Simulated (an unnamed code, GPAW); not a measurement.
**A 10-layer slab of Sr(110): converging a work function**

Wanted: a convergence study on the slab a 10-layer slab of Sr(110).

Method: unnamed-code plane waves; slab in vacuum with a dipole correction, relaxation, in the first sound run; inputs show where later runs differ, in GPAW 26.7.0 and the unnamed code.

## Step 1: The structure

The cell holds 10 atoms: 10 Sr. Its edges and angles: a = 6.080 Å, b = 4.299 Å, c = 37.346 Å, α = 90.0°, β = 90.0°, γ = 90.0°. Vacuum lies along c.

As a file:

```cif
data_structure
_symmetry_space_group_name_H-M 'P 1'
_symmetry_Int_Tables_number 1
_cell_length_a 6.0800
_cell_length_b 4.2992
_cell_length_c 37.3464
_cell_angle_alpha 90.000
_cell_angle_beta 90.000
_cell_angle_gamma 90.000
_cell_volume 976.21
loop_
_atom_site_label
_atom_site_type_symbol
_atom_site_fract_x
_atom_site_fract_y
_atom_site_fract_z
_atom_site_occupancy
Sr1 Sr 0.50000 0.50000 0.24099 1
Sr2 Sr 0.00000 0.00000 0.29855 1
Sr3 Sr 0.50000 0.50000 0.35610 1
Sr4 Sr 0.00000 0.00000 0.41366 1
Sr5 Sr 0.50000 0.50000 0.47122 1
Sr6 Sr 0.00000 0.00000 0.52878 1
Sr7 Sr 0.50000 0.50000 0.58634 1
Sr8 Sr 0.00000 0.00000 0.64390 1
Sr9 Sr 0.50000 0.50000 0.70145 1
Sr10 Sr 0.00000 0.00000 0.75901 1
```

## Step 2: Relaxation

The atoms are relaxed first, since the surface dipole, and with it the work function, follows the positions of the outer layers. The lowest 5 atoms are held at bulk positions and keep their forces.

input.yaml

```yaml
crystal:
  lattice:
    - [6.08, 0.0, 0.0]
    - [0.0, 4.2992092296, 0.0]
    - [0.0, 0.0, 37.3464415333]
  atoms:
    - { symbol: Sr, position: [0.5, 0.5, 0.2409868151] }
    - { symbol: Sr, position: [0.0, 0.0, 0.2985453006] }
    - { symbol: Sr, position: [0.5, 0.5, 0.3561037862] }
    - { symbol: Sr, position: [0.0, 0.0, 0.4136622717] }
    - { symbol: Sr, position: [0.5, 0.5, 0.4712207572] }
    - { symbol: Sr, position: [0.0, 0.0, 0.5287792428] }
    - { symbol: Sr, position: [0.5, 0.5, 0.5863377283] }
    - { symbol: Sr, position: [0.0, 0.0, 0.6438962138] }
    - { symbol: Sr, position: [0.5, 0.5, 0.7014546994] }
    - { symbol: Sr, position: [0.0, 0.0, 0.7590131849] }
kpoints:
  mp_grid: { grid: [5, 7, 1] }
hamiltonian:
  xc: pbe
scf:
  occupations: { method: fermi_dirac, width: 0.1 }
efield:
  axis: 3
  dipole_correction: true
  ramp_width: 0.05
relax:
  f_tol: 0.02
  max_steps: 60
  constraints: [{ sites: [0, 1, 2, 3, 4] }]
output:
  write_potential: true
  write_density: true
  volumetric_format: npy
```

Run with:

```console
$ dft run input.yaml --threads 4 --pin off --max-ram 8192MiB --backend cpu --events-out ev --progress --plain --runs-dir out
```

Numbers of over 12 decimals in the logs are rounded to 6 here.

The log of the run:

```text
Engine: dft, aarch64-unknown-linux-gnu
Pseudopotentials: kind: paw
Pseudopotential: Sr, paw, valence charge 10, recommended cutoff 420 eV (normal), Sr.paw
Functional definition: PBE
  parameter kappa = 0.804
  parameter beta = 0.066725
  exchange = pbe_x(kappa = kappa, mu = beta*pi^2/3)
  correlation = pbe_c(beta = beta)
Crystal: 10 atoms, lattice volume = 976.206 Å³
Basis set: ecut = 420 eV, 19119 PW (Γ), exchange–correlation on 90×60×500 points (8 copies of the dense FFT grid, shifted against one another)
Bands: 60, of which v1, the nominal top of the filled ones, is band 50 counted from 1 (49 counted from 0)
Symmetry: 4 space group operations
k-points: 12 of 35
Non-local potential: Sr, projectors of the file, l = 0: 3, l = 1: 2, l = 2: 2
PAW form: soft (Blöchl's): semilocal exchange-correlation on the pseudo side does not see the compensation charge
PAW one-centre angular grid: Sr, 110 points (default); XC on 64 Gauss nodes
Initial density: superposition of atomic densities (neutral atoms: chi_scale 0, normalization atom), corrected by the library's trained network
Initial wavefunctions: pseudopotential atomic-orbital guess
Functional: x = pbe(κ = 0.804, μ = 0.219515), c = pbe(β = 0.066725)
SCF iter   1: F=—  HF=-35441.283260 eV  |F-HF|=—  |Δ(HF+E_count)|=         —  Δρ=2.73e-3  dr2=8.21e0  ethr=1.77e-3  p=0.000 e·Å  D=4.77e-14 V/Å  ΔV_dip=-0.00 eV  dr2_dipole=7.66e-10  V_vac-E_F(+/−)=2.18/2.18 eV  ⟨swp⟩=16.6  Hψ=11055  notcnv=0
efield: sawtooth ramp at fractional position 0.9750 (placed from the atoms, in the widest stretch of the axis that holds none; the zero of the levels goes with the place), width 0.0500; the density the first Hamiltonian is built on has a dipole p = 0.000 e·Å; the dipole correction subtracts the counter field D = 4.77e-14 V/Å, which shifts the + side's vacuum level by -0.00 eV against the − side's; the planar-averaged density in the ramp window peaks in size at 8.5e-7 e/Å³
automatic band count: the SCF goes on with 70 bands, as 60 were too few: the levels above may hold too much charge
preconditioner: auto → LDOS  [metal: Δε(μ)=0.025 eV  Ē_g=2.146 eV  σ=0.100 eV  W_gap=0.06  n_scr=114 (ndim 8)  ℏωp=5.3 eV  f_vac=0.371  D(μ)=13.33/eV (n_scr^D=62)  β→1.0]
SCF iter   2: F=—  HF=-35441.117075 eV  |F-HF|=—  |Δ(HF+E_count)|=   1.66e-1  Δρ=7.05e-4  dr2=1.46e-2  ethr=1.77e-3  p=-0.000 e·Å  D=-2.01e-5 V/Å  ΔV_dip=0.00 eV  dr2_dipole=4.61e-6  V_vac-E_F(+/−)=2.49/2.49 eV  ⟨swp⟩=2.2  Hψ=1011  notcnv=0
SCF iter   3: F=—  HF=-35441.119337 eV  |F-HF|=—  |Δ(HF+E_count)|=   2.26e-3  Δρ=3.85e-4  dr2=9.25e-3  ethr=1.46e-5  p=-0.000 e·Å  D=-3.99e-6 V/Å  ΔV_dip=0.00 eV  dr2_dipole=2.20e-6  V_vac-E_F(+/−)=2.54/2.54 eV  ⟨swp⟩=2.7  Hψ=1629  notcnv=0
SCF iter   4: F=—  HF=-35441.118649 eV  |F-HF|=—  |Δ(HF+E_count)|=   6.88e-4  Δρ=1.25e-4  dr2=6.46e-4  ethr=9.25e-6  p=-0.000 e·Å  D=-1.97e-6 V/Å  ΔV_dip=0.00 eV  dr2_dipole=4.88e-7  V_vac-E_F(+/−)=2.57/2.57 eV  ⟨swp⟩=2.3  Hψ=1331  notcnv=0
SCF iter   5: F=—  HF=-35441.118702 eV  |F-HF|=—  |Δ(HF+E_count)|=   5.24e-5  Δρ=3.00e-5  dr2=5.33e-5  ethr=6.46e-7  p=0.000 e·Å  D=1.12e-6 V/Å  ΔV_dip=-0.00 eV  dr2_dipole=5.82e-9  V_vac-E_F(+/−)=2.58/2.58 eV  ⟨swp⟩=2.1  Hψ=1348  notcnv=0
SCF iter   6: F=-35441.118725 eV  HF=-35441.118726 eV  |F-HF|=4.92e-7  |Δ(HF+E_count)|=   2.40e-5  Δρ=1.05e-5  dr2=3.25e-6  ethr=1.00e-8  p=-0.000 e·Å  D=-1.28e-6 V/Å  ΔV_dip=0.00 eV  dr2_dipole=5.12e-9  V_vac-E_F(+/−)=2.59/2.59 eV  ⟨swp⟩=14.5  Hψ=9023  notcnv=0
SCF 1 converged in 6 iterations: F = -35441.118725 eV  dr2 = 3.25e-6
  greatest PAW one-centre occupation: 0.988 electrons in one spin orbital (limit 2), on the Sr atom at site 0 (counted from 0), in its partial waves of l = 0
relax step   1: F+E_penalty+E_count = -35441.11872535 eV  Δ(F+E_penalty+E_count) = +0.000e0 eV  max|allowed force component| = 7.127e-2 eV/Å  Δτ_max = 0.0000 Å  (6 SCF iters, dr2 threshold 1.00e-5 eV, accepted)
Bands: 70, of which v1, the nominal top of the filled ones, is band 50 counted from 1 (49 counted from 0)
Initial density: handed on by an earlier stage of this run
Initial wavefunctions: those handed on with the density
iter 1 solved again at ethr=3.55e-5 eV; its pass at ethr=3.10e-3 eV (dr2=3.55e-2 eV) is discarded
SCF iter   1: F=—  HF=-35441.123156 eV  |F-HF|=—  |Δ(HF+E_count)|=         —  Δρ=3.20e-4  dr2=1.61e-2  ethr=3.55e-5  p=-0.000 e·Å  D=-1.28e-6 V/Å  ΔV_dip=0.00 eV  dr2_dipole=8.30e-6  V_vac-E_F(+/−)=2.59/2.59 eV  ⟨swp⟩=2.2  Hψ=2564  notcnv=0
efield: sawtooth ramp at fractional position 0.9750 (handed on by an earlier solve), width 0.0500; the density the first Hamiltonian is built on has a dipole p = -0.000 e·Å; the dipole correction subtracts the counter field D = -1.28e-6 V/Å, which shifts the + side's vacuum level by +0.00 eV against the − side's; the planar-averaged density in the ramp window peaks in size at 8.1e-7 e/Å³
preconditioner: auto → LDOS  [metal: Δε(μ)=0.034 eV  Ē_g=2.194 eV  σ=0.100 eV  W_gap=0.08  n_scr=114 (ndim 8)  ℏωp=5.3 eV  f_vac=0.371  D(μ)=13.37/eV (n_scr^D=62)  β→1.0]
SCF iter   2: F=—  HF=-35441.122615 eV  |F-HF|=—  |Δ(HF+E_count)|=   5.41e-4  Δρ=8.54e-5  dr2=3.50e-4  ethr=1.61e-5  p=0.003 e·Å  D=4.74e-4 V/Å  ΔV_dip=-0.02 eV  dr2_dipole=1.91e-4  V_vac-E_F(+/−)=2.57/2.59 eV  ⟨swp⟩=1.2  Hψ=844  notcnv=0
SCF iter   3: F=—  HF=-35441.122655 eV  |F-HF|=—  |Δ(HF+E_count)|=   3.93e-5  Δρ=3.84e-5  dr2=5.46e-5  ethr=3.50e-7  p=0.001 e·Å  D=1.59e-4 V/Å  ΔV_dip=-0.01 eV  dr2_dipole=5.86e-6  V_vac-E_F(+/−)=2.58/2.59 eV  ⟨swp⟩=2.4  Hψ=1472  notcnv=0
SCF iter   4: F=—  HF=-35441.122115 eV  |F-HF|=—  |Δ(HF+E_count)|=   5.40e-4  Δρ=2.38e-5  dr2=1.36e-5  ethr=5.46e-8  p=0.000 e·Å  D=6.63e-5 V/Å  ΔV_dip=-0.00 eV  dr2_dipole=6.76e-7  V_vac-E_F(+/−)=2.59/2.59 eV  ⟨swp⟩=2.0  Hψ=1438  notcnv=0
SCF iter   5: F=—  HF=-35441.122113 eV  |F-HF|=—  |Δ(HF+E_count)|=   1.48e-6  Δρ=4.77e-6  dr2=1.32e-6  ethr=1.36e-8  p=0.000 e·Å  D=2.09e-5 V/Å  ΔV_dip=-0.00 eV  dr2_dipole=4.29e-7  V_vac-E_F(+/−)=2.59/2.59 eV  ⟨swp⟩=2.2  Hψ=1362  notcnv=0
SCF iter   6: F=-35441.122113 eV  HF=-35441.122113 eV  |F-HF|=3.80e-8  |Δ(HF+E_count)|=   1.73e-7  Δρ=2.07e-6  dr2=8.84e-8  ethr=1.00e-10  p=-0.000 e·Å  D=-2.07e-6 V/Å  ΔV_dip=0.00 eV  dr2_dipole=5.13e-11  V_vac-E_F(+/−)=2.59/2.59 eV  ⟨swp⟩=11.3  Hψ=7494  notcnv=0
SCF 2 converged in 6 iterations: F = -35441.122113 eV  dr2 = 8.84e-8
  greatest PAW one-centre occupation: 0.988 electrons in one spin orbital (limit 2), on the Sr atom at site 9 (counted from 0), in its partial waves of l = 0
relax step   2: F+E_penalty+E_count = -35441.12211336 eV  Δ(F+E_penalty+E_count) = -3.388e-3 eV  max|allowed force component| = 4.984e-2 eV/Å  Δτ_max = 0.0567 Å  (6 SCF iters, accepted)
SCF iter   1: F=—  HF=-35441.124887 eV  |F-HF|=—  |Δ(HF+E_count)|=         —  Δρ=6.34e-4  dr2=6.21e-2  ethr=6.71e-4  p=-0.000 e·Å  D=-2.07e-6 V/Å  ΔV_dip=0.00 eV  dr2_dipole=1.34e-3  V_vac-E_F(+/−)=2.60/2.60 eV  ⟨swp⟩=7.1  Hψ=2268  notcnv=1
efield: sawtooth ramp at fractional position 0.9750 (handed on by an earlier solve), width 0.0500; the density the first Hamiltonian is built on has a dipole p = -0.000 e·Å; the dipole correction subtracts the counter field D = -2.07e-6 V/Å, which shifts the + side's vacuum level by +0.00 eV against the − side's; the planar-averaged density in the ramp window peaks in size at 7.8e-7 e/Å³
preconditioner: auto → LDOS  [metal: Δε(μ)=0.026 eV  Ē_g=2.198 eV  σ=0.100 eV  W_gap=0.06  n_scr=114 (ndim 8)  ℏωp=5.3 eV  f_vac=0.374  D(μ)=13.31/eV (n_scr^D=62)  β→1.0]
SCF iter   2: F=—  HF=-35441.124905 eV  |F-HF|=—  |Δ(HF+E_count)|=   1.73e-5  Δρ=1.71e-4  dr2=7.69e-3  ethr=6.21e-5  p=0.005 e·Å  D=9.79e-4 V/Å  ΔV_dip=-0.04 eV  dr2_dipole=6.84e-3  V_vac-E_F(+/−)=2.56/2.59 eV  ⟨swp⟩=2.0  Hψ=1035  notcnv=0
SCF iter   3: F=—  HF=-35441.125178 eV  |F-HF|=—  |Δ(HF+E_count)|=   2.73e-4  Δρ=6.77e-5  dr2=3.83e-4  ethr=7.69e-6  p=0.002 e·Å  D=3.52e-4 V/Å  ΔV_dip=-0.01 eV  dr2_dipole=1.76e-4  V_vac-E_F(+/−)=2.58/2.59 eV  ⟨swp⟩=1.9  Hψ=874  notcnv=0
SCF iter   4: F=—  HF=-35441.125243 eV  |F-HF|=—  |Δ(HF+E_count)|=   6.50e-5  Δρ=3.93e-5  dr2=1.11e-4  ethr=3.83e-7  p=0.000 e·Å  D=6.34e-5 V/Å  ΔV_dip=-0.00 eV  dr2_dipole=3.77e-5  V_vac-E_F(+/−)=2.59/2.59 eV  ⟨swp⟩=2.5  Hψ=1397  notcnv=0
SCF iter   5: F=—  HF=-35441.125234 eV  |F-HF|=—  |Δ(HF+E_count)|=   8.81e-6  Δρ=9.85e-6  dr2=1.12e-5  ethr=1.11e-7  p=0.000 e·Å  D=5.16e-6 V/Å  ΔV_dip=-0.00 eV  dr2_dipole=5.90e-6  V_vac-E_F(+/−)=2.59/2.59 eV  ⟨swp⟩=2.0  Hψ=1024  notcnv=0
SCF iter   6: F=—  HF=-35441.124688 eV  |F-HF|=—  |Δ(HF+E_count)|=   5.46e-4  Δρ=2.62e-6  dr2=2.68e-7  ethr=1.12e-8  p=-0.000 e·Å  D=-5.05e-5 V/Å  ΔV_dip=0.00 eV  dr2_dipole=1.64e-8  V_vac-E_F(+/−)=2.59/2.59 eV  ⟨swp⟩=2.1  Hψ=1005  notcnv=0
SCF iter   7: F=-35441.124688 eV  HF=-35441.124688 eV  |F-HF|=3.87e-8  |Δ(HF+E_count)|=   8.77e-8  Δρ=1.15e-6  dr2=3.95e-8  ethr=1.00e-10  p=-0.000 e·Å  D=-6.26e-5 V/Å  ΔV_dip=0.00 eV  dr2_dipole=1.59e-8  V_vac-E_F(+/−)=2.59/2.59 eV  ⟨swp⟩=12.0  Hψ=6838  notcnv=0
SCF 3 converged in 7 iterations: F = -35441.124688 eV  dr2 = 3.95e-8
relax step   3: F+E_penalty+E_count = -35441.12468806 eV  Δ(F+E_penalty+E_count) = -2.575e-3 eV  max|allowed force component| = 5.159e-3 eV/Å  Δτ_max = 0.1198 Å  (7 SCF iters, accepted)
NSCF: frozen V_eff on 12 k-points
the band table was solved once a step of the walk had ended and its energy, with any forces and stress, was formed, with the checks that follow a solve (4746 applications of the Hamiltonian). They found nothing against the state; the energy, forces and stress were not computed again (output.eigenvalues in the input reference)
WARN: The output density's exchange-correlation potential varies sharply where the density is thin. Do not read a vacuum level from v_tot or v_xc, or from such a field of the output density. On a cell that repeats whose density bears no net charge and no dipole along the vacuum's axis use v_es (v_loc + v_h of the components); under efield.dipole_correction with no amplitude use v_es + v_field, which holds any externa [...]
SCF converged after 7 iterations
Free energy (F): -35441.124688 eV
Harris-Foulkes:  -35441.124688 eV  (|F-HF|=3.87e-8)
Internal energy: -35440.679510 eV  (E = F + TS)
E sigma→0 (E₀):  -35440.902099 eV
Entropy (-TS):   -0.445178 eV (-44.518 meV/atom)
Fermi energy:    1.786156 eV
Dipole field:    D = 0.000014 V/Å  (p = 0.000077 e·Å, saw-weighted, corrected)
Work function:   Φ+ = 2.5905 eV   Φ− = 2.5910 eV
Levels:          The Fermi level and band energies are counted from a zero that moves with the ramp; work functions are not
--- Per-component energies (eV) ---
  E_band       = -1701.350456
  E_kinetic    = 2409.928280
  E_local      = -47715.166659  (includes V_loc(G=0)·N_el)
  E_nonlocal   = 2029.065385
  E_hartree    = 21785.371442
  E_xc         = -1709.471412
  E_vxc        = -1588.712738  (∫ρ·V_xc dr)
  E_paw        = -26947.193989  (= ΣΔE_a)
  E_vpaw       = -407.188840  (= ΣTr[D̂ρ^β])
  E_aug_tail   = -0.000012  (compensation charges beyond the density's cutoff)
  E_efield     = 0.000000  (sawtooth field / dipole correction)
  E_vefield    = 0.000061  (∫n·V_field dr)
  E_ewald      = 14706.787454
  E_smearing   = -0.445178  (= −TS)
  E_closure    = 0.000000  (closes the sum)
  Σ components = -35441.124688   (vs F -35441.124688, Δ=0.00e0)
--- Forces (eV/Å), atoms counted from 1 ---
  atom   1  Sr     0.00000000     0.00000000     0.07139684
  atom   2  Sr     0.00000000     0.00000000     0.02146770
  atom   3  Sr     0.00000000     0.00000000    -0.06360327
  atom   4  Sr     0.00000000     0.00000000    -0.00414437
  atom   5  Sr     0.00000000     0.00000000    -0.02770597
  atom   6  Sr     0.00000000     0.00000000     0.00178375
  atom   7  Sr     0.00000000     0.00000000     0.00081168
  atom   8  Sr     0.00000000     0.00000000    -0.00480188
  atom   9  Sr     0.00000000     0.00000000    -0.00037748
  atom  10  Sr     0.00000000     0.00000000     0.00515930
  max |Σ_I F_I| component: 1.37e-5 eV/Å
--- Band table (eV; the first three rows and the last of 12) ---
  k-point 0: bands = [... 46 lower, 1.2477, 1.2529, 1.4783, 1.7653, 1.7885, 2.0542, 2.1740, 2.2358, ... 16 higher]
  k-point 1: bands = [... 46 lower, 1.3919, 1.4351, 1.6279, 1.8172, 1.9843, 2.1437, 2.2137, 2.3338, ... 16 higher]
  k-point 2: bands = [... 46 lower, 1.5935, 1.8084, 1.8280, 1.8556, 2.0516, 2.2332, 2.3037, 2.3038, ... 16 higher]
  k-point 11: bands = [... 46 lower, 1.4856, 1.6847, 1.8093, 1.8241, 1.8313, 1.8934, 1.9459, 1.9664, ... 16 higher]
--- Relaxed structure (3 steps of the walk, 3 accepted, 0 SCFs on fresh bases) ---
  F+E_penalty+E_count = -35441.12468806 eV   max|allowed force component| = 5.159e-3 eV/Å
  atoms:
    - { symbol: Sr, position: [0.5, 0.5, 0.240987] }
    - { symbol: Sr, position: [0.0, 0.0, 0.2985453006] }
    - { symbol: Sr, position: [0.5, 0.5, 0.3561037862] }
    - { symbol: Sr, position: [0.0, 0.0, 0.4136622717] }
    - { symbol: Sr, position: [0.5, 0.5, 0.4712207572] }
    - { symbol: Sr, position: [0.0, 0.0, 0.527971] }
    - { symbol: Sr, position: [0.5, 0.5, 0.584879] }
    - { symbol: Sr, position: [0.0, 0.0, 0.642571] }
    - { symbol: Sr, position: [0.5, 0.5, 0.698350] }
    - { symbol: Sr, position: [0.0, 0.0, 0.754287] }
```

The job ended after 2.3 min (4 threads of Arm Neoverse N1, shared host; peak memory 1.8 GiB; 8.8 min of CPU time).

Relaxation path:

```tsv
step	energy less that of the first step (eV)	largest force component (eV/Å)
1	0.0000	0.0713
2	-0.0034	0.0498
3	-0.0060	0.0052
```

Forces are held to the 4 operations that the run works with; a distortion that breaks them can't arise in this run.

The atoms that moved most (Å):

```tsv
atom	dx	dy	dz	length
Sr10	0.000	0.000	-0.177	0.177
Sr9	0.000	0.000	-0.116	0.116
Sr7	0.000	0.000	-0.054	0.054
Sr8	0.000	0.000	-0.049	0.049
Sr6	0.000	0.000	-0.030	0.030
```

The relaxed structure:

```cif
data_structure
_symmetry_space_group_name_H-M 'P 1'
_symmetry_Int_Tables_number 1
_cell_length_a 6.0800
_cell_length_b 4.2992
_cell_length_c 37.3464
_cell_angle_alpha 90.000
_cell_angle_beta 90.000
_cell_angle_gamma 90.000
_cell_volume 976.21
loop_
_atom_site_label
_atom_site_type_symbol
_atom_site_fract_x
_atom_site_fract_y
_atom_site_fract_z
_atom_site_occupancy
Sr1 Sr 0.50000 0.50000 0.24099 1
Sr2 Sr 0.00000 0.00000 0.29855 1
Sr3 Sr 0.50000 0.50000 0.35610 1
Sr4 Sr 0.00000 0.00000 0.41366 1
Sr5 Sr 0.50000 0.50000 0.47122 1
Sr6 Sr 0.00000 0.00000 0.52797 1
Sr7 Sr 0.50000 0.50000 0.58488 1
Sr8 Sr 0.00000 0.00000 0.64257 1
Sr9 Sr 0.50000 0.50000 0.69835 1
Sr10 Sr 0.00000 0.00000 0.75429 1
```

Numbers from this step:

- free energy: -35441.1247 eV
- smearing term TS: 0.4452 eV
- symmetry operations: 4
- upper work function: 2.590 eV
- lower work function: 2.591 eV
- dipole along the normal: 7.66e-5 e·Å
- dipole field: 1.42e-5 V/Å
- vacuum level above: 4.377 eV
- vacuum level below: 4.377 eV

The electrostatic potential energy of an electron (with the applied field's), less the Fermi level, planar mean oscillates, so the rows of the table below give means over windows of 2.09 Å about each position, cut where the curve ends. Its maxima inside the range that stand out by 2 % of the span (Å: eV): 10.2: -0.979, 12.2: -0.827, 14.3: -0.857, 16.6: -0.866, 18.7: -0.941, 20.8: -0.934, 22.9: -0.839, 25.1: -1.06, 27.0: -1.18. Its minima: 9.0: -8.14, 11.2: -7.81, 13.3: -7.94, 15.4: -7.86, 17.6: -7.93, 19.7: -7.96, 21.8: -7.92, 24.1: -7.90, 26.1: -7.83, 28.2: -8.09.

Electrostatic potential energy of an electron (with the applied field's), less the Fermi level, planar mean against z; means over each step:

```tsv
z (Å)	electrostatic potential energy of an electron (with the applied field's), less the Fermi level, planar mean (eV)
1.04	2.59
3.13	2.59
5.22	2.55
7.31	1.33
9.40	-4.13
11.49	-3.95
13.58	-4.00
15.67	-4.01
17.77	-4.04
19.85	-4.06
21.95	-4.03
24.03	-4.06
26.12	-4.08
28.21	-4.02
30.30	1.99
32.39	2.57
34.48	2.59
36.58	2.59
```

The valence density, planar mean oscillates, so the rows of the table below give means over windows of 2.09 Å about each position, cut where the curve ends. Its maxima inside the range that stand out by 2 % of the span (Å: e/Å³): 9.0: 0.258, 11.2: 0.266, 13.3: 0.265, 15.4: 0.265, 17.6: 0.266, 19.7: 0.266, 21.8: 0.265, 24.1: 0.266, 26.1: 0.268, 28.1: 0.259. Its minima: 10.0: 0.0772, 12.2: 0.0755, 14.3: 0.0759, 16.6: 0.0769, 18.7: 0.0790, 20.8: 0.0782, 22.9: 0.0769, 25.1: 0.0843, 27.2: 0.0840.

Valence density, planar mean against z; means over each step:

```tsv
z (Å)	valence density, planar mean (e/Å³)
3.13	1.6e-5
5.22	6.4e-4
7.31	0.0248
9.40	0.174
11.49	0.180
13.58	0.180
15.67	0.180
17.77	0.181
19.85	0.182
21.95	0.181
24.03	0.182
26.12	0.184
28.21	0.171
30.30	0.00866
32.39	3.0e-4
34.48	7.1e-6
```

The relaxation lowered the energy of the cell by 0.00596 eV.

(Continued in part 2 of 3.)

[Logs are printed without paths, hosts, clocks, repeated set-up lines and the standing remarks that a program may print on its own settings, such as how far it seeks lower states.]

[Hosts, paths, dates, database ids (printed as entryN), source tags and the programs' standing remarks are cut or masked in the printed files.]
